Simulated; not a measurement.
Entries from a set of simulations; values are calculated unless marked as measured.

```cif
data_zn
_symmetry_space_group_name_H-M 'P 1'
_symmetry_Int_Tables_number 1
_cell_length_a 2.6600
_cell_length_b 2.6600
_cell_length_c 32.8109
_cell_angle_alpha 90.000
_cell_angle_beta 90.000
_cell_angle_gamma 60.000
_cell_volume 201.05
loop_
_atom_site_label
_atom_site_type_symbol
_atom_site_fract_x
_atom_site_fract_y
_atom_site_fract_z
_atom_site_occupancy
Zn1 Zn 0.00000 0.00000 0.27430 1
Zn2 Zn 0.66667 0.66667 0.34953 1
Zn3 Zn 0.00000 0.00000 0.42477 1
Zn4 Zn 0.66667 0.66667 0.50000 1
Zn5 Zn 0.00000 0.00000 0.57523 1
Zn6 Zn 0.66667 0.66667 0.65047 1
Zn7 Zn 0.00000 0.00000 0.72570 1
_calc_subject 'How Zn(0001) screens a field'
_calc_method 'plane-wave DFT, r2SCAN, built-in PAW (and 1 further level or step)'
_calc_program 'unnamed code'
_calc_settings_of_one_run 'cutoff 500 eV, 24×24×1 k-mesh, Fermi-Dirac occupations, smearing width 0.1 eV, metal Zn, face 0001, 7 layers'
_calc_cost '10 runs, 8.6 min in all on 8 threads of Arm Neoverse N1, shared host (the runs of this entry)'
_calc_notes 'The program’s warnings: xc potential rough in thin density. The atoms are held at bulk positions with the tabulated experimental lattice constant.'
_calc_work_function '4.21 eV'
_calc_image_plane_upper_face '1.53 Å'
_calc_induced_electrons_on_the_upper_face_over_eps_0e '-1.00'
_calc_equivalent_conductor_thickness_p_eps_0ae '17.9 Å'
_calc_inner_field_over_outer_field '0.00117'
```

[Logs are printed without paths, hosts, clocks, repeated set-up lines and the standing remarks that a program may print on its own settings, such as how far it seeks lower states.]

[Hosts, paths, dates, database ids (printed as entryN), source tags and the programs' standing remarks are cut or masked in the printed files.]

[Maps of the electrostatic potential energy from the program leave out the sawtooth potential of an applied field or a dipole correction, so their vacuum need not be flat; planar profiles and work functions include it.]
